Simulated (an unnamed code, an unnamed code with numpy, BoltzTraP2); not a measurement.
# Band extrema and thermoelectric coefficients of TlCuI2 (invented, started as CuAu-ordered zincblende), part 3 of 4

How do electrons and holes move in TlCuI2 (invented, started as CuAu-ordered zincblende)? Find the band edges, their curvature and the transport coefficients against doping.

unnamed code; DFT PBE, scalar-relativistic, plane waves, PAW.

So far, gap on the ground-state mesh (eV): step 2 (a first look on a coarse mesh) 0.156; step 3 (rough relaxation) 0.949; step 4 (relaxation) 0.950; step 5 (tight relaxation) 0.957; step 6 (band mesh and path) 0.957. The relaxed cell has a = 4.542, c = 7.863 Å (conventional setting).

## Step 7: Effective masses

Central differences along 13 directions give the curvature at each extremum. Two step lengths are used, which the caption names.

The input, input.yaml:

```yaml
crystal:
  lattice:
    - [4.5422244823, 0.0, 0.0]
    - [0.0, 4.5422244823, 0.0]
    - [0.0, 0.0, 7.8628202676]
  atoms:
    - { symbol: Cu, position: [0.0, 0.0, 0.0] }
    - { symbol: Tl, position: [0.5, 0.5, 0.5] }
    - { symbol: I, position: [0.0, 0.5, 0.1769777429] }
    - { symbol: I, position: [0.5, 0.0, 0.8230222571] }
kpoints:
  mp_grid: { grid: [6, 6, 4] }
hamiltonian:
  xc: pbe
scf:
  occupations: { method: gaussian, width: 0.01 }
  n_extra_bands: 10
output:
  eigenvalues: true
  eigenstates:
    kpoints:
      - [0.0, -0.5, -0.5]
      - [0.00578334, -0.5, -0.5]
      - [0.0, -0.49421666, -0.5]
      - [0.0, -0.5, -0.489988746]
      - [0.004089439, -0.495910561, -0.5]
      - [0.004089439, -0.504089439, -0.5]
      - [0.004089439, -0.5, -0.492920975]
      - [0.004089439, -0.5, -0.507079025]
      [... 257 more points cut here ...]
checkpoint:
  read: start.run
  write: ck
  compress: false
  write_wavefunctions: false
  write_every: 100000
```

Command:

```
> dft run input.yaml --threads 2 --pin off --max-ram 5120MiB --backend cpu --events-out ev --progress --plain --runs-dir out
```

Numbers of over 12 decimals in the logs are rounded to 6 here.

The program printed:

```text
[...]
Crystal: 4 atoms, lattice volume = 162.224 Å³
Basis set: ecut = 420 eV, 3179 PW (Γ)
Bands: 43, of which v1, the nominal top of the filled ones, is band 33 counted from 1 (32 counted from 0)
Symmetry: 8 space group operations
[...]
k-points: 30 of 144 (time reversal used)
[...]
SCF iter   3: F=-33096.441038 eV  HF=-33096.441038 eV  |F-HF|=2.40e-10  |Δ(HF+E_count)|=  7.79e-10  Δρ=7.25e-7  dr2=4.54e-10  ethr=3.10e-12  ⟨swp⟩=1.0  Hψ=3684  notcnv=0
SCF 1 converged in 3 iterations: F = -33096.441038 eV  dr2 = 4.54e-10
[...]
SCF converged after 3 iterations
Free energy (F): -33096.441038 eV
[...]
Internal energy: -33096.441038 eV  (E = F + TS)
E sigma→0 (E₀):  -33096.441038 eV
Fermi energy:    5.647176 eV
[...]
--- Band table (eV; the first three rows and the last of 30) ---
  k-point 0: bands = [... 29 lower, 3.9325, 4.6407, 4.8853, 4.8853, 7.6825, 8.0027, 8.4881, 8.4881, ... 6 higher]
  k-point 1: bands = [... 29 lower, 3.8921, 4.8323, 4.8323, 4.8758, 7.3369, 8.1470, 8.6534, 8.6534, ... 6 higher]
  k-point 2: bands = [... 29 lower, 3.8597, 4.7808, 4.7808, 5.1689, 6.9438, 8.3189, 8.5606, 8.8376, ... 6 higher]
  k-point 29: bands = [... 29 lower, 3.7897, 3.8756, 4.0707, 4.0775, 7.1382, 7.1382, 8.6218, 9.3719, ... 6 higher]
```

The job ended after 71 s (2 threads of Arm Neoverse V2, shared host; peak memory 1 GiB; 2.4 min of CPU time).

Numbers from this step:

- gap: 0.9567 eV
- least direct gap at the extrema: 1.529 eV

Principal masses from central differences at 0.008 and 0.03 1/Å; none where several bands meet, where no mass tensor could be fitted or where the gap at the point is too small for a parabola. Band extrema:

| band | point | k1 | k2 | k3 | valleys in the zone | degeneracy | E - E_VBM (eV) | direct gap there (eV) | m1 (m_e) | m2 (m_e) | m3 (m_e) | DOS mass of one valley (m_e) | conductivity mass (m_e) | non-parabolicity (1/eV) |
| --- | --- | --- | --- | --- | --- | --- | --- | --- | --- | --- | --- | --- | --- | --- |
| conduction | R | 0 | -0.5 | -0.5 | 2 | 1 | 0.9567 | 1.529 | 0.295 | 0.472 | 0.474 | 0.404 | 0.394 | - |
| conduction | M | -0.5 | -0.5 | 0 | 1 | 2 | 1.45 | 2.226 | - | - | - | - | - | - |
| conduction | Z | 0 | 0 | -0.5 | 1 | 1 | 1.775 | 1.775 | 0.279 | 0.311 | 0.311 | 0.3 | 0.3 | - |
| valence | Z | 0 | 0 | -0.5 | 1 | 1 | 0 | 1.775 | 0.36 | 60.9 | 60.9 | 11 | 1.07 | - |
| valence | Γ | 0 | 0 | 0 | 1 | 2 | -0.2835 | 2.797 | - | - | - | - | - | - |

Cartesian directions of the cell. Directional masses, by row:

| band | point | branch from the edge | offset from the edge (eV) | m along 100 (m_e) | m along 010 (m_e) | m along 001 (m_e) | m along 110 (m_e) | m along 101 (m_e) | m along 011 (m_e) | m along 111 (m_e) |
| --- | --- | --- | --- | --- | --- | --- | --- | --- | --- | --- |
| conduction | R | 1 | 0 | 0.474 | 0.472 | 0.295 | 0.473 | 0.364 | 0.363 | 0.394 |
| conduction | M | 1 | 0 | 7.69 | 7.69 | 0.588 | 3.14 | 1.1 | 1.1 | 1.29 |
| conduction | M | 2 | 0 | 0.466 | 0.466 | 0.588 | 0.511 | 0.519 | 0.519 | 0.534 |
| conduction | Z | 1 | 0 | 0.311 | 0.311 | 0.279 | 0.311 | 0.294 | 0.294 | 0.3 |
| valence | Z | 1 | 0 | 33.9 | 33.9 | 0.357 | 55 | 0.719 | 0.719 | 1.08 |
| valence | Γ | 1 | 0 | 5.28 | 5.28 | 2.3 | 13.4 | 3.2 | 3.2 | 5.24 |
| valence | Γ | 2 | 0 | 1.03 | 1.03 | 2.3 | 0.918 | 1.43 | 1.43 | 1.15 |

Band alignment, in eV, zero at the valence-band maximum:

|  | energy (eV) |
| --- | --- |
| conduction R | 0.96 |
| conduction M | 1.45 |
| conduction M | 1.45 |
| conduction Z | 1.77 |
| valence Z | 0.00 |
| valence Γ | -0.28 |
| valence Γ | -0.28 |

The refined gap is 0.957 eV, within a few meV of the value on the ground-state mesh. Spin–orbit coupling is left out, and with these heavy atoms it can move the edges and change the masses.

## Step 8: Boltzmann transport at constant relaxation time

The bands are interpolated by star functions and summed on a fine mesh. With rigid bands and one relaxation time τ, the Seebeck coefficient is free of τ and the conductivities scale with it.

This step: DFT PBE, scalar-relativistic, plane waves, PAW (unnamed code with numpy post-processing).

This step gave:

| Item | Value |
| --- | --- |
| hole density-of-states mass at 300 K | 1.68 m_e, all valleys |
| electron density-of-states mass at 300 K | 0.666 m_e, all valleys; rough where light |
| gap used | 0.9567 eV |

Rigid bands, constant relaxation time; rows that the mesh does not resolve are left out; y agrees with x. Transport, by row, the first 40 of 48 rows:

| T (K) | doping (cm^-3, + holes) | mu - E_VBM (eV) | S x (uV/K) | S z (uV/K) | sigma/tau x (1/(Ω m s)) | sigma/tau z (1/(Ω m s)) | kappa_e/tau x (W/(m K s)) | kappa_e/tau z (W/(m K s)) | S² sigma/tau x (W/(m K² s)) | S² sigma/tau z (W/(m K² s)) | R_H, B along z (cm³/C) | Lorenz number (1e-8 V²/K²) | conductivity mass (m_e) | minority/majority carriers | mean S with tau ~ 1/DOS (uV/K) |
| --- | --- | --- | --- | --- | --- | --- | --- | --- | --- | --- | --- | --- | --- | --- | --- |
| 300 | -1.00e21 | 1.392 | -27.2 | -21.5 | 3.85e19 | 5.40e19 | 2.87e14 | 3.96e14 | 2.85e10 | 2.49e10 | -0.00561 | 2.47 | 0.645 | 2.30e-25 | 9.5 |
| 300 | -3.00e20 | 1.179 | -47.3 | -45.5 | 1.43e19 | 2.21e19 | 1.00e14 | 1.54e14 | 3.19e10 | 4.57e10 | -0.0202 | 2.34 | 0.501 | 2.90e-21 | -21.4 |
| 300 | -1.00e20 | 1.065 | -89.5 | -88.3 | 5.24e18 | 8.28e18 | 3.42e13 | 5.37e13 | 4.19e10 | 6.45e10 | -0.0618 | 2.17 | 0.451 | 6.90e-19 | -55.4 |
| 300 | -3.00e19 | 0.9959 | -163.2 | -162 | 1.64e18 | 2.61e18 | 9.80e12 | 1.55e13 | 4.36e10 | 6.85e10 | -0.208 | 1.99 | 0.431 | 3.40e-17 | -120.1 |
| 300 | -1.00e19 | 0.9551 | -246.9 | -245.6 | 5.53e17 | 8.86e17 | 3.16e12 | 5.02e12 | 3.37e10 | 5.34e10 | -0.624 | 1.9 | 0.424 | 4.90e-16 | -199.3 |
| 300 | -3.00e18 | 0.9195 | -346.5 | -345.2 | 1.67e17 | 2.68e17 | 9.33e11 | 1.48e12 | 2.00e10 | 3.19e10 | -2.08 | 1.86 | 0.422 | 6.50e-15 | -296.8 |
| 300 | -1.00e18 | 0.8898 | -440 | -438.6 | 5.57e16 | 8.93e16 | 3.10e11 | 4.92e11 | 1.08e10 | 1.72e10 | -6.24 | 1.85 | 0.421 | 6.20e-14 | -389.6 |
| 300 | -1.00e17 | 0.8297 | -637.9 | -636.5 | 5.57e15 | 8.94e15 | 3.09e10 | 4.91e10 | 2.27e9 | 3.62e9 | -62.4 | 1.84 | 0.421 | 6.30e-12 | -587.2 |
| 300 | 1.00e17 | 0.1629 | 754 | 719.9 | 1.34e15 | 5.90e15 | 7.39e9 | 2.57e10 | 7.61e8 | 3.06e9 | 62.3 | 1.57 | 0.986 | 6.30e-12 | 704.2 |
| 300 | 1.00e18 | 0.1032 | 555.6 | 521.6 | 1.34e16 | 5.89e16 | 7.41e10 | 2.57e11 | 4.14e9 | 1.60e10 | 6.22 | 1.58 | 0.986 | 6.30e-14 | 505.9 |
| 300 | 3.00e18 | 0.0744 | 461 | 427 | 4.03e16 | 1.76e17 | 2.23e11 | 7.74e11 | 8.57e9 | 3.22e10 | 2.07 | 1.58 | 0.986 | 6.90e-15 | 411.3 |
| 300 | 1.00e19 | 0.0418 | 357.4 | 323.7 | 1.36e17 | 5.86e17 | 7.56e11 | 2.60e12 | 1.73e10 | 6.14e10 | 0.621 | 1.6 | 0.987 | 5.80e-16 | 308.1 |
| 300 | 3.00e19 | 0.0092 | 263.4 | 230.6 | 4.16e17 | 1.73e18 | 2.37e12 | 7.97e12 | 2.89e10 | 9.21e10 | 0.206 | 1.65 | 0.989 | 5.50e-17 | 215 |
| 300 | 1.00e20 | -0.0372 | 164.3 | 133.5 | 1.48e18 | 5.48e18 | 8.95e12 | 2.78e13 | 3.99e10 | 9.77e10 | 0.0615 | 1.8 | 1 | 2.70e-18 | 117.7 |
| 300 | 3.00e20 | -0.108 | 90.9 | 60.1 | 4.83e18 | 1.39e19 | 3.27e13 | 8.00e13 | 3.99e10 | 5.02e10 | 0.0203 | 2.05 | 1.08 | 5.90e-20 | 44.6 |
| 300 | 1.00e21 | -0.2401 | 57.4 | -8 | 1.60e19 | 2.26e19 | 1.26e14 | 1.28e14 | 5.27e10 | 1.45e9 | 0.00595 | 2.33 | 1.55 | 1.10e-22 | -28.5 |
| 600 | -1.00e21 | 1.372 | -59.7 | -45.8 | 3.73e19 | 5.15e19 | 5.69e14 | 7.08e14 | 1.33e11 | 1.08e11 | -0.00573 | 2.44 | 0.671 | 4.10e-13 | 10.8 |
| 600 | -3.00e20 | 1.165 | -93.3 | -88 | 1.38e19 | 2.11e19 | 1.85e14 | 2.67e14 | 1.20e11 | 1.64e11 | -0.0201 | 2.18 | 0.521 | 7.40e-11 | -45.4 |
| 600 | -1.00e20 | 1.043 | -156.7 | -153.4 | 5.00e18 | 7.81e18 | 6.07e13 | 9.11e13 | 1.23e11 | 1.84e11 | -0.0615 | 1.99 | 0.475 | 2.40e-9 | -106.3 |
| 600 | -3.00e19 | 0.9536 | -246.7 | -243.8 | 1.55e18 | 2.44e18 | 1.78e13 | 2.70e13 | 9.43e10 | 1.45e11 | -0.206 | 1.88 | 0.458 | 4.40e-8 | -192.9 |
| 600 | -1.00e19 | 0.8885 | -337 | -334.2 | 5.22e17 | 8.24e17 | 5.86e12 | 8.93e12 | 5.93e10 | 9.21e10 | -0.62 | 1.84 | 0.452 | 4.70e-7 | -281.9 |
| 600 | -3.00e18 | 0.8233 | -439.2 | -436.5 | 1.57e17 | 2.48e17 | 1.75e12 | 2.67e12 | 3.03e10 | 4.73e10 | -2.07 | 1.83 | 0.451 | 5.50e-6 | -383.5 |
| 600 | -1.00e18 | 0.7657 | -533.3 | -530.6 | 5.24e16 | 8.29e16 | 5.85e11 | 8.95e11 | 1.49e10 | 2.33e10 | -6.21 | 1.83 | 0.45 | 5.00e-5 | -477.5 |
| 600 | -1.00e17 | 0.6465 | -728.2 | -722.9 | 5.28e15 | 8.36e15 | 7.74e10 | 1.45e11 | 2.80e9 | 4.37e9 | -61.6 | 2.64 | 0.449 | 0.005 | -673.8 |
| 600 | 1.00e17 | 0.3729 | 807.7 | 766.9 | 1.54e15 | 4.76e15 | 8.49e10 | 1.28e11 | 1.00e9 | 2.80e9 | 55.4 | 6.34 | 1.08 | 0.005 | 704 |
| 600 | 1.00e18 | 0.2539 | 644.5 | 586.1 | 1.50e16 | 4.69e16 | 2.07e11 | 3.17e11 | 6.25e9 | 1.61e10 | 6.14 | 1.58 | 1.1 | 5.10e-5 | 567.3 |
| 600 | 3.00e18 | 0.1968 | 550.2 | 491.7 | 4.51e16 | 1.41e17 | 6.04e11 | 9.25e11 | 1.37e10 | 3.40e10 | 2.05 | 1.54 | 1.1 | 5.60e-6 | 473.3 |
| 600 | 1.00e19 | 0.1335 | 446.9 | 388.1 | 1.51e17 | 4.66e17 | 2.02e12 | 3.07e12 | 3.01e10 | 7.02e10 | 0.615 | 1.54 | 1.1 | 4.90e-7 | 369.7 |
| 600 | 3.00e19 | 0.0737 | 353.3 | 293.9 | 4.55e17 | 1.38e18 | 6.14e12 | 9.17e12 | 5.68e10 | 1.19e11 | 0.205 | 1.56 | 1.11 | 5.20e-8 | 275.4 |
| 600 | 1.00e20 | 0.001 | 253.8 | 191.9 | 1.54e18 | 4.34e18 | 2.15e13 | 2.99e13 | 9.93e10 | 1.60e11 | 0.0612 | 1.64 | 1.14 | 3.80e-9 | 173.2 |
| 600 | 3.00e20 | -0.0834 | 173.9 | 102.5 | 4.73e18 | 1.09e19 | 7.07e13 | 8.01e13 | 1.43e11 | 1.15e11 | 0.0203 | 1.81 | 1.24 | 2.50e-10 | 83.6 |
| 600 | 1.00e21 | -0.2101 | 122 | 13.4 | 1.52e19 | 1.90e19 | 2.42e14 | 1.58e14 | 2.26e11 | 3.43e9 | 0.00609 | 2.17 | 1.71 | 6.40e-12 | -4.6 |
| 900 | -1.00e21 | 1.342 | -92.1 | -67.2 | 3.55e19 | 4.72e19 | 7.89e14 | 8.34e14 | 3.01e11 | 2.13e11 | -0.00586 | 2.27 | 0.715 | 8.20e-9 | -0.7 |
| 900 | -3.00e20 | 1.138 | -137.8 | -125.5 | 1.30e19 | 1.94e19 | 2.64e14 | 3.32e14 | 2.47e11 | 3.05e11 | -0.0202 | 2.1 | 0.558 | 3.80e-7 | -69.6 |
| 900 | -1.00e20 | 1.004 | -209.6 | -200.9 | 4.68e18 | 7.16e18 | 8.73e13 | 1.16e14 | 2.06e11 | 2.89e11 | -0.0616 | 1.95 | 0.512 | 6.50e-6 | -144.8 |
| 900 | -3.00e19 | 0.89 | -304.3 | -296.7 | 1.45e18 | 2.23e18 | 2.60e13 | 3.52e13 | 1.34e11 | 1.96e11 | -0.206 | 1.89 | 0.495 | 9.30e-5 | -239.5 |
| 900 | -1.00e19 | 0.7988 | -395.8 | -388.4 | 4.87e17 | 7.53e17 | 8.88e12 | 1.22e13 | 7.62e10 | 1.14e11 | -0.619 | 1.93 | 0.49 | 9.10e-4 | -331.1 |
| 900 | -3.00e18 | 0.704 | -493.5 | -484.8 | 1.48e17 | 2.30e17 | 3.56e12 | 5.36e12 | 3.61e10 | 5.40e10 | -2.03 | 2.64 | 0.487 | 0.01 | -431.3 |
| 900 | -1.00e18 | 0.6238 | -550.2 | -531.9 | 5.43e16 | 8.49e16 | 3.58e12 | 6.24e12 | 1.64e10 | 2.40e10 | -5.4 | 7.69 | - | 0.08 | -506.8 |
| 900 | -1.00e17 | 0.5381 | -406 | -336.3 | 2.15e16 | 3.58e16 | 7.02e12 | 1.22e13 | 3.55e9 | 4.05e9 | -10.7 | 37 | - | 0.72 | -495.8 |

Mean of the diagonal. Table of Seebeck coefficient by p-type doping:

| p-type doping (cm^-3) | 300 K (μV/K) | 600 K (μV/K) | 900 K (μV/K) |
| --- | --- | --- | --- |
| 1.0e17 | 743 | 794 | -229 |
| 1.0e18 | 544 | 625 | 400 |
| 3.0e18 | 450 | 531 | 551 |
| 1.0e19 | 346 | 427 | 488 |
| 3.0e19 | 252 | 334 | 397 |
| 1.0e20 | 154 | 233 | 297 |
| 3.0e20 | 80.6 | 150 | 210 |
| 1.0e21 | 35.6 | 85.8 | 131 |

The density of states has structure finer than the step of the table below, so its rows give means over 0.1 eV, whole bins alone (the curve runs from -1.5 to 2.44 eV). Peaks (eV: height): -1.42: 33.6.

Density of states against energy, zero at the valence-band maximum; means over each step:

energy (eV), density of states (states/eV/cell) and a bar:
```
     -1.4       17.1 ##############################
     -1.3       10.7 ###################
     -1.2       10.0 ##################
     -1.1        7.2 #############
     -1.0        8.2 ##############
     -0.9        8.7 ###############
     -0.8        8.2 ##############
     -0.7        8.0 ##############
     -0.6        7.2 #############
     -0.5        5.8 ##########
     -0.4        4.6 ########
     -0.3        2.7 #####
     -0.2        0.9 ##
     -0.1        0.5 #
      0.0        0.2 
      0.1        0.0 
      0.2        0.0 
      0.3        0.0 
      0.4        0.0 
      0.5        0.0 
      0.6        0.0 
      0.7        0.0 
      0.8        0.0 
      0.9        0.0 
      1.0        0.1 
      1.1        0.3 
      1.2        0.4 #
      1.3        0.5 #
      1.4        0.8 #
      1.5        1.8 ###
      1.6        3.0 #####
      1.7        3.0 #####
      1.8        3.1 #####
      1.9        2.5 ####
      2.0        2.0 ####
      2.1        1.9 ###
      2.2        1.8 ###
      2.3        1.7 ###
```

The hot, lightly doped rows show conduction by both carriers. Its onset is set by the gap, which a semilocal level does not get right.

Settings: bands on 14×14×8 points, 1174 star functions (5 a point), sums on 81×81×48; no shift of the gap.

The thermal density-of-states mass of electrons, 0.67 mₑ, agrees with 0.64 mₑ from the curvature and the valley count.

## Step 9: BoltzTraP2

A public code on the same bands checks the own sums.

This step: DFT PBE, scalar-relativistic, plane waves, PAW; rigid bands, constant relaxation time (BoltzTraP2 26.3.1).

Command:

```
> btp2 -vv -n 2 interpolate -m 8 -e -0.1 -E 0.1 boltztrap.boltztrap
> btp2 -vv -n 2 integrate interpolation.bt2 300:1000:300
```

The program printed:

```text
[... loader messages cut ...]
INFO    │ successfully loaded a VASP calculation
INFO    │ Fermi energy: 0.207530
INFO    │ Number of independent second-order linear response tensors: 2
INFO    │ Nvalence (before BANDANA) = 66.0
INFO    │ BANDANA output
INFO    │ 26 0.080562 0.111817 True
INFO    │ 27 0.093015 0.138043 True
INFO    │ 28 0.137248 0.142017 True
INFO    │ 29 0.139268 0.156183 True
INFO    │ 30 0.139330 0.177584 True
INFO    │ 31 0.149595 0.179533 True
INFO    │ 32 0.149846 0.189953 True
INFO    │ 33 0.225110 0.285237 True
INFO    │ 34 0.243246 0.315707 True
INFO    │ 35 0.298002 0.337221 True
INFO    │ Nvalence (after BANDANA chops off low and high lying bands) = 14.0
INFO    │ there are 180 irreducible k points in the input
INFO    │ 1440 irreducible k points have been requested
INFO    │ 16 unique rotations
INFO    │ 23040 total k points in the sphere
INFO    │ 1723 irreducible k points have been generated
INFO    │ the interpolation took 0.167 s
INFO    │ about to save the results to <dir>
INFO    │ saving the results took 0.0748 s
INFO    │ successfully loaded a BT2 calculation
INFO    │ Fermi energy: 0.207530
INFO    │ sucessfully loaded interpolation.bt2
INFO    │ rebuilding the bands took 0.35 s
INFO    │ computing the DOS took 0.221 s
INFO    │ smoothing the DOS took 0.000711 s
INFO    │ Temperatures: [300. 600. 900.]
INFO    │ Fermi level from DFT: 0.207530
INFO    │ Refined Fermi level: 0.207552
INFO    │ Intrinsic chemical potential for each T: [0.20755162 0.20755162 0.20755162]
INFO    │ Chemical potentials: [0.10695432 0.10742884 0.10790335 0.10837787 0.10885238 0.1093269
INFO    │  ...
INFO    │ computing the FD moments took 0.0971 s
INFO    │ trace output file: interpolation.trace
INFO    │ conductivity/seebeck output file: interpolation.condtens
INFO    │ Hall coefficient output file: interpolation.halltens
INFO    │ JSON output file: interpolation.btj
```

Wall time 5.1 s (2 threads); peak memory 1 GiB.

(Part 3 of 4 ends here.)

[Launcher and loader lines and one remark on files are left out of these logs.]

[Logs are printed without paths, hosts, clocks, repeated set-up lines and the standing remarks that a program may print on its own settings, such as how far it seeks lower states.]

[Hosts, paths, dates, database ids (printed as entryN), source tags and the programs' standing remarks are cut or masked in the printed files.]
